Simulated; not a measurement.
# MgS/LiCl: band offsets and transmission through a thin layer, part 2 of 2

Is the second crystal in MgS/LiCl a barrier for electrons, for holes, or both? The lead is MgS rock salt(001) and the layer set into it LiCl rock salt(001), on a common net of side 3.642 Å (-1.5 % and +0.0 % against typed lattice constants near PBE's). Layer spacings come from each crystal relaxed along the normal on that net, and the joins take the mean spacing. The first steps treat the bulk crystals alone. r2SCAN has lattice constants of its own, so the true strain differs.

r2SCAN DFT, plane waves, PAW files (the session's first sound run).

So far, slowest decay in the lead, at its filling level (Å⁻¹): step 6 (transmission through the layer, stack MgS 7 / LiCl 2 …) 0.267.

## 8. T(E) of the stack, stack MgS 7 / LiCl 5, barrier thickness 12.74 Å

System of this step: MgS (7) / LiCl (5). The cell holds 24 atoms: 7 S, 7 Mg, 5 Cl and 5 Li. Its edges and angles: a = 3.642 Å, b = 3.642 Å, c = 31.021 Å, α = 90.0°, β = 90.0°, γ = 90.0°. Regions: 0: MgS, 14 atoms (7 S and 7 Mg); 1: LiCl, 10 atoms (5 Cl and 5 Li). The structure's axis is c.

Contents of input.yaml:

```yaml
crystal:
  lattice:
    - [3.642, 0.0, 0.0]
    - [0.0, 3.642, 0.0]
    - [0.0, 0.0, 31.0207266758]
  atoms:
    - { symbol: S, position: [0.0, 0.0, 0.0] }
    - { symbol: Mg, position: [0.5, 0.5, 0.0] }
    - { symbol: S, position: [0.5, 0.5, 0.0843390832] }
    - { symbol: Mg, position: [0.0, 0.0, 0.0843390832] }
    - { symbol: S, position: [0.0, 0.0, 0.1686781665] }
    - { symbol: Mg, position: [0.5, 0.5, 0.1686781665] }
    - { symbol: S, position: [0.5, 0.5, 0.2530172497] }
    - { symbol: Mg, position: [0.0, 0.0, 0.2530172497] }
    - { symbol: S, position: [0.0, 0.0, 0.3373563329] }
    - { symbol: Mg, position: [0.5, 0.5, 0.3373563329] }
    - { symbol: S, position: [0.5, 0.5, 0.4216954161] }
    - { symbol: Mg, position: [0.0, 0.0, 0.4216954161] }
    - { symbol: S, position: [0.0, 0.0, 0.5060344994] }
    - { symbol: Mg, position: [0.5, 0.5, 0.5060344994] }
    - { symbol: Cl, position: [0.5, 0.5, 0.5891666827] }
    - { symbol: Li, position: [0.0, 0.0, 0.5891666827] }
    - { symbol: Cl, position: [0.0, 0.0, 0.6710919662] }
    - { symbol: Li, position: [0.5, 0.5, 0.6710919662] }
    - { symbol: Cl, position: [0.5, 0.5, 0.7530172497] }
    - { symbol: Li, position: [0.0, 0.0, 0.7530172497] }
    - { symbol: Cl, position: [0.0, 0.0, 0.8349425332] }
    - { symbol: Li, position: [0.5, 0.5, 0.8349425332] }
    - { symbol: Cl, position: [0.5, 0.5, 0.9168678166] }
    - { symbol: Li, position: [0.0, 0.0, 0.9168678166] }
kpoints:
  mp_grid: { grid: [8, 8, 1] }
scf:
  occupations: { method: fixed }
  max_iter: 120
hamiltonian:
  xc: r2scan
output:
  eigenvalues: true
  transmission:
    leads: [[6, 8]]
    kpoints: [[0.0, 0.0], [0.5, 0.5]]
    e_range: [-1.5, 5.4]
    de: 0.09
  write_potential: true
  write_density: true
  volumetric_format: npy
```

Launch:

```bash
> dft run input.yaml --threads 4 --pin off --max-ram 8192MiB --backend cpu --events-out ev --progress --plain --runs-dir out
```

It took 30 s on 4 threads of Arm Neoverse V2, shared host; peak memory 2.3 GiB.

At the listed wavevectors the lead's channels close after +0.12 eV and open again at +3.63 eV (grid energies). At +3.83 eV, 0.2 eV over the upper of these grid energies, the mean transmission is 1.0e-5, and at -0.08 eV it is 1.6e-6. In the worse lead the potential repeats within 1 meV, which the program lets pass.

## 9. T(E) of the stack, stack MgS 7 / LiCl 6, barrier thickness 15.29 Å

System of this step: MgS (7) / LiCl (6). The cell holds 26 atoms: 7 S, 7 Mg, 6 Cl and 6 Li. Cell: a = 3.642 Å, b = 3.642 Å, c = 33.661 Å, α = 86.9°, β = 86.9°, γ = 90.0°. Regions: 0: MgS, 14 atoms (7 S and 7 Mg); 1: LiCl, 12 atoms (6 Cl and 6 Li). The structure's axis is c.

Contents of input.yaml:

```yaml
crystal:
  lattice:
    - [3.642, 0.0, 0.0]
    - [0.0, 3.642, 0.0]
    - [1.821, 1.821, 33.5621085025]
  atoms:
    - { symbol: S, position: [0.0, 0.0, 0.0] }
    - { symbol: Mg, position: [0.5, 0.5, 0.0] }
    - { symbol: S, position: [0.4610236102, 0.4610236102, 0.0779527797] }
    - { symbol: Mg, position: [-0.0389763898, -0.0389763898, 0.0779527797] }
    - { symbol: S, position: [-0.0779527797, -0.0779527797, 0.1559055593] }
    - { symbol: Mg, position: [0.4220472203, 0.4220472203, 0.1559055593] }
    - { symbol: S, position: [0.3830708305, 0.3830708305, 0.233858339] }
    - { symbol: Mg, position: [-0.1169291695, -0.1169291695, 0.233858339] }
[... 14 atom lines left out ...]
    - { symbol: Cl, position: [0.0762795127, 0.0762795127, 0.8474409746] }
    - { symbol: Li, position: [-0.4237204873, -0.4237204873, 0.8474409746] }
    - { symbol: Cl, position: [-0.4615813658, -0.4615813658, 0.9231627316] }
    - { symbol: Li, position: [0.0384186342, 0.0384186342, 0.9231627316] }
kpoints:
  mp_grid: { grid: [8, 8, 1] }
scf:
  occupations: { method: fixed }
  max_iter: 120
hamiltonian:
  xc: r2scan
output:
  eigenvalues: true
  dos: { projected: true, e_range: [-5, 7], de: 0.05 }
  transmission:
    leads: [[6, 8]]
    kpoints: [[0.0, 0.0], [0.5, 0.5]]
    e_range: [-1.5, 5.4]
    de: 0.09
  write_potential: true
  write_density: true
  volumetric_format: npy
checkpoint:
  write: b6.run
  compress: false
  write_wavefunctions: false
```

It took 46 s on 4 threads; peak memory 2.7 GiB; 3 min of CPU time.

One spin. Transmission, mean over the listed wavevectors against energy, zero at the highest filled level on the SCF mesh:

```csv
energy (eV),"transmission, mean over the listed wavevectors"
-1.50,4.8e-6
-1.23,2.2e-6
-1.05,1.4e-6
-0.78,7.4e-7
-0.60,5.0e-7
-0.33,2.6e-7
-0.06,1.0e-7
0.03,5.7e-8
0.12,1.3e-8
0.39,0
0.66,0
0.84,0
1.11,0
1.29,0
1.56,0
1.83,0
2.01,0
2.28,0
2.55,0
2.73,0
3.00,0
3.18,0
3.45,0
3.72,1.1e-7
3.90,1.3e-6
4.17,2.2e-5
4.44,7.1e-4
4.62,0.0283
4.89,0.412
5.07,0.500
5.34,0.395
```

At the listed wavevectors the lead's channels close after +0.12 eV and open again at +3.63 eV (grid energies). At +3.83 eV, 0.2 eV over the upper of these grid energies, the mean transmission is 6.3e-7, and at -0.08 eV it is 1.1e-7. In the worse lead the potential repeats within 1 meV, which the program lets pass.

## 10. The series together

Times are for 4 threads of Arm Neoverse V2, shared host. The runs compared:

```csv
no.,barrier thickness (Å),potential step in the lower lead (meV),time,memory (GiB)
1,5.12,1,24 s,1.7
2,7.66,0.9,22 s,1.8
3,12.74,1,30 s,2.3
4,15.29,1,46 s,2.7
```

The runs together. The transmission, mean over the listed wavevectors by energy, zero at the highest filled level on the SCF mesh:

```csv
energy (eV),5.12,7.66,12.74,15.29
-1.5000,0.0235,0.00277,4.0e-5,4.8e-6
-1.2300,0.0228,0.00217,2.2e-5,2.2e-6
-0.9600,0.0205,0.00167,1.3e-5,1.1e-6
-0.7800,0.0183,0.00138,9.0e-6,7.4e-7
-0.5100,0.0142,9.8e-4,5.4e-6,4.1e-7
-0.2400,0.00921,5.9e-4,2.9e-6,2.0e-7
0.0300,0.00288,1.8e-4,8.4e-7,5.7e-8
0.2100,0,0,0,0
0.4800,0,0,0,0
0.7500,0,0,0,0
1.0200,0,0,0,0
1.2900,0,0,0,0
1.4700,0,0,0,0
1.7400,0,0,0,0
2.0100,0,0,0,0
2.2800,0,0,0,0
2.4600,0,0,0,0
2.7300,0,0,0,0
3.0000,0,0,0,0
3.2700,0,0,0,0
3.5400,0,0,0,0
3.7200,0.00437,0.00547,7.7e-6,1.1e-7
3.9900,0.00709,0.00454,2.2e-5,3.3e-6
4.2600,0.00998,0.00614,1.9e-4,6.2e-5
4.5300,0.0205,0.0265,0.00602,0.00344
4.7100,0.146,0.267,0.339,0.420
4.9800,0.514,0.456,0.430,0.471
5.2500,0.555,0.432,0.497,0.429
```

## 11. Band offsets

This step: Band offsets by the line-up of averaged potentials, r2SCAN DFT, plane waves, PAW files.

The middles of both crystals in the thickest stack are taken as bulk-like. The averaged potential there ties each bulk run's band edges to one scale.

Contents of align.yaml:

```yaml
offset:
  left: { bulk: { run: MgS.run }, window: [5.868, 11.1], period: 2.6163 }
  right: { bulk: { run: LiCl.run }, window: [22.743, 27.825], period: 2.5414 }
  interface: { run: b6.run, axis: 3 }
```

Launch:

```bash
> dft align-bands align.yaml -- --threads 4 --pin off
```

It took 0.07 s on 4 threads.

Numbers from this step:

```
valence-band offset                            : -2.743 eV
conduction-band offset                         : 1.056 eV
line-up of the mean potentials                 : 1.467 eV
climb of the potential across the left window  : 2.37e-4 eV
climb of the potential across the right window : -0.003568 eV
```

The valence offset is -2.74 eV. Inside the windows the averaged potential varies by 0.0037 eV at most, within the program's limit of 0.03 eV. By hand: the valence edge lies +3.503 eV from the mean potential in the first crystal and -0.707 eV in the second, and the means differ by +1.467 eV across the join, so the offset is (-0.707) − (+3.503) + (+1.467) = -2.743 eV.

## 12. The alignment as a diagram

This step: Band alignment, r2SCAN DFT, plane waves, PAW files.

No new run: the edges on one scale.

The band alignment (eV, zero at the valence edge of the left side):

```csv
,conduction bottom,valence top
MgS (r2SCAN),3.42,0.00
LiCl (r2SCAN),4.48,-2.74
```

## 13. A check of the settings: basis.xc_grid = 2

This step: r2SCAN DFT, plane waves, PAW files; ballistic transmission by layer matching, the first crystal as both leads; changed: basis.xc_grid = 2.

System of this step: MgS (7) / LiCl (2). The cell holds 18 atoms: 7 S, 7 Mg, 2 Cl and 2 Li. Its edges and angles: a = 3.642 Å, b = 3.642 Å, c = 23.538 Å, α = 85.6°, β = 85.6°, γ = 90.0°. Regions: 0: MgS, 14 atoms (7 S and 7 Mg); 1: LiCl, 4 atoms (2 Cl and 2 Li). The structure's axis is c.

This run repeats an earlier one, its twin (the barrier run, MgS 7 / LiCl 2), with one setting changed (basis.xc_grid; files written aside). It is meant to test whether the numerical route changes the result or only the time. Where the input is shown as a difference, that is against the step before, not the twin.

Contents of input.yaml:

```yaml
crystal:
  lattice:
    - [3.642, 0.0, 0.0]
    - [0.0, 3.642, 0.0]
    - [1.821, 1.821, 23.3965811957]
  atoms:
    - { symbol: S, position: [0.0, 0.0, 0.0] }
    - { symbol: Mg, position: [0.5, 0.5, 0.0] }
    - { symbol: S, position: [0.4440888473, 0.4440888473, 0.1118223054] }
    - { symbol: Mg, position: [-0.0559111527, -0.0559111527, 0.1118223054] }
    - { symbol: S, position: [-0.1118223054, -0.1118223054, 0.2236446109] }
    - { symbol: Mg, position: [0.3881776946, 0.3881776946, 0.2236446109] }
    - { symbol: S, position: [0.3322665418, 0.3322665418, 0.3354669163] }
    - { symbol: Mg, position: [-0.1677334582, -0.1677334582, 0.3354669163] }
    - { symbol: S, position: [-0.2236446109, -0.2236446109, 0.4472892218] }
    - { symbol: Mg, position: [0.2763553891, 0.2763553891, 0.4472892218] }
    - { symbol: S, position: [0.2204442364, 0.2204442364, 0.5591115272] }
    - { symbol: Mg, position: [-0.2795557636, -0.2795557636, 0.5591115272] }
    - { symbol: S, position: [-0.3354669163, -0.3354669163, 0.6709338327] }
    - { symbol: Mg, position: [0.1645330837, 0.1645330837, 0.6709338327] }
    - { symbol: Cl, position: [0.1094220246, 0.1094220246, 0.7811559509] }
    - { symbol: Li, position: [-0.3905779754, -0.3905779754, 0.7811559509] }
    - { symbol: Cl, position: [-0.4448889409, -0.4448889409, 0.8897778818] }
    - { symbol: Li, position: [0.0551110591, 0.0551110591, 0.8897778818] }
kpoints:
  mp_grid: { grid: [8, 8, 1] }
scf:
  occupations: { method: fixed }
  max_iter: 120
hamiltonian:
  xc: r2scan
output:
  eigenvalues: true
  transmission:
    leads: [[6, 8]]
    kpoints: [[0.0, 0.0], [0.5, 0.5]]
    e_range: [-1.5, 5.4]
    de: 0.09
  write_potential: true
  write_density: true
  volumetric_format: npy
basis:
  xc_grid: 2
```

Launch:

```bash
> dft run input.yaml --threads 4 --pin off --max-ram 8192MiB --backend cpu --events-out ev --progress --plain --runs-dir out
```

Wall time 23 s (4 threads); peak memory 1.4 GiB; 89 s of CPU time.

Numbers from this step:

```yaml
free_energy: -22434.4005 eV
fermi_energy: 5.732 eV
```

One spin. Table of transmission, mean over the listed wavevectors by energy, zero at the highest filled level on the SCF mesh:

energy (eV), transmission, mean over the listed wavevectors and a bar:
```
  -1.5000      0.023 #
  -1.2300      0.023 #
  -0.9600      0.020 #
  -0.7800      0.018 #
  -0.5100      0.014 #
  -0.2400      0.009 
   0.0300      0.003 
   0.2100      0.000 
   0.4800      0.000 
   0.7500      0.000 
   1.0200      0.000 
   1.2900      0.000 
   1.4700      0.000 
   1.7400      0.000 
   2.0100      0.000 
   2.2800      0.000 
   2.4600      0.000 
   2.7300      0.000 
   3.0000      0.000 
   3.2700      0.000 
   3.5400      0.000 
   3.7200      0.004 
   3.9900      0.007 
   4.2600      0.010 #
   4.5300      0.021 #
   4.7100      0.147 ########
   4.9800      0.514 ############################
   5.2500      0.555 ##############################
```

The mean transmission between -1.50 and +5.34 eV is 0.0557 against 0.0557 in the twin: no change within 1 %.

## 14. The same cell, other settings: output.transmission.temperature = 150.0

This step: r2SCAN DFT, plane waves, PAW files; ballistic transmission by layer matching, the first crystal as both leads; changed: output.transmission.temperature = 150.0.

This run repeats an earlier one, its twin (the barrier run, MgS 7 / LiCl 2), with one setting changed (output.transmission.temperature; files written aside). It is meant to test how the leads' temperature enters. Where the input is shown as a difference, that is against the step before, not the twin.

input.yaml, as its differences from that of step 13:

```diff
@@ -38,2 +38,3 @@
     de: 0.09
+    temperature: 150.0
   write_potential: true
@@ -41,3 +42 @@
   volumetric_format: npy
-basis:
-  xc_grid: 2
```

Wall time 24 s (4 threads); peak memory 1.7 GiB; 94 s of CPU time.

This step gave:

```yaml
free_energy: -22434.4016 eV
gap_on_the_k_mesh: 3.634 eV
```

One spin. Transmission, mean over the listed wavevectors against energy, zero at the highest filled level on the SCF mesh:

```csv
energy (eV),"transmission, mean over the listed wavevectors"
-1.50,0.0235
-1.32,0.0233
-1.14,0.0222
-0.96,0.0205
-0.78,0.0183
-0.60,0.0157
-0.42,0.0127
-0.24,0.00921
-0.06,0.00516
0.03,0.00288
0.12,6.0e-4
0.39,0
0.57,0
0.75,0
0.93,0
1.11,0
1.29,0
1.47,0
1.65,0
1.83,0
2.01,0
2.19,0
2.37,0
2.55,0
2.73,0
2.91,0
3.09,0
3.27,0
3.45,0
3.72,0.00437
3.90,0.00625
4.08,0.00795
4.26,0.00998
4.44,0.0141
4.62,0.0423
4.80,0.497
4.98,0.514
5.16,0.536
5.34,0.577
```

The temperature enters the conductance and not T(E) itself. No conductance was computed here for it to change.

## 15. Results

```yaml
valence_band_offset_barrier_less_lead: -2.74 eV
conduction_band_offset_barrier_less_lead: 1.06 eV
```

In words: On joins as laid the valence offset is -2.74 eV and the conduction offset +1.06 eV. The second crystal's gap straddles the lead's (type I), so it is a barrier for electrons and for holes. The offsets join the lowest edges, whatever their valley, so carriers of one wavevector can meet a higher barrier. r2SCAN still narrows gaps, if less than LDA and GGA do, and that error enters the offsets. The transmission is the mean over the listed wavevectors alone, without spin-orbit coupling.

[Logs are printed without paths, hosts, clocks, repeated set-up lines and the standing remarks that a program may print on its own settings, such as how far it seeks lower states.]

[Hosts, paths, dates, database ids (printed as entryN), source tags and the programs' standing remarks are cut or masked in the printed files.]
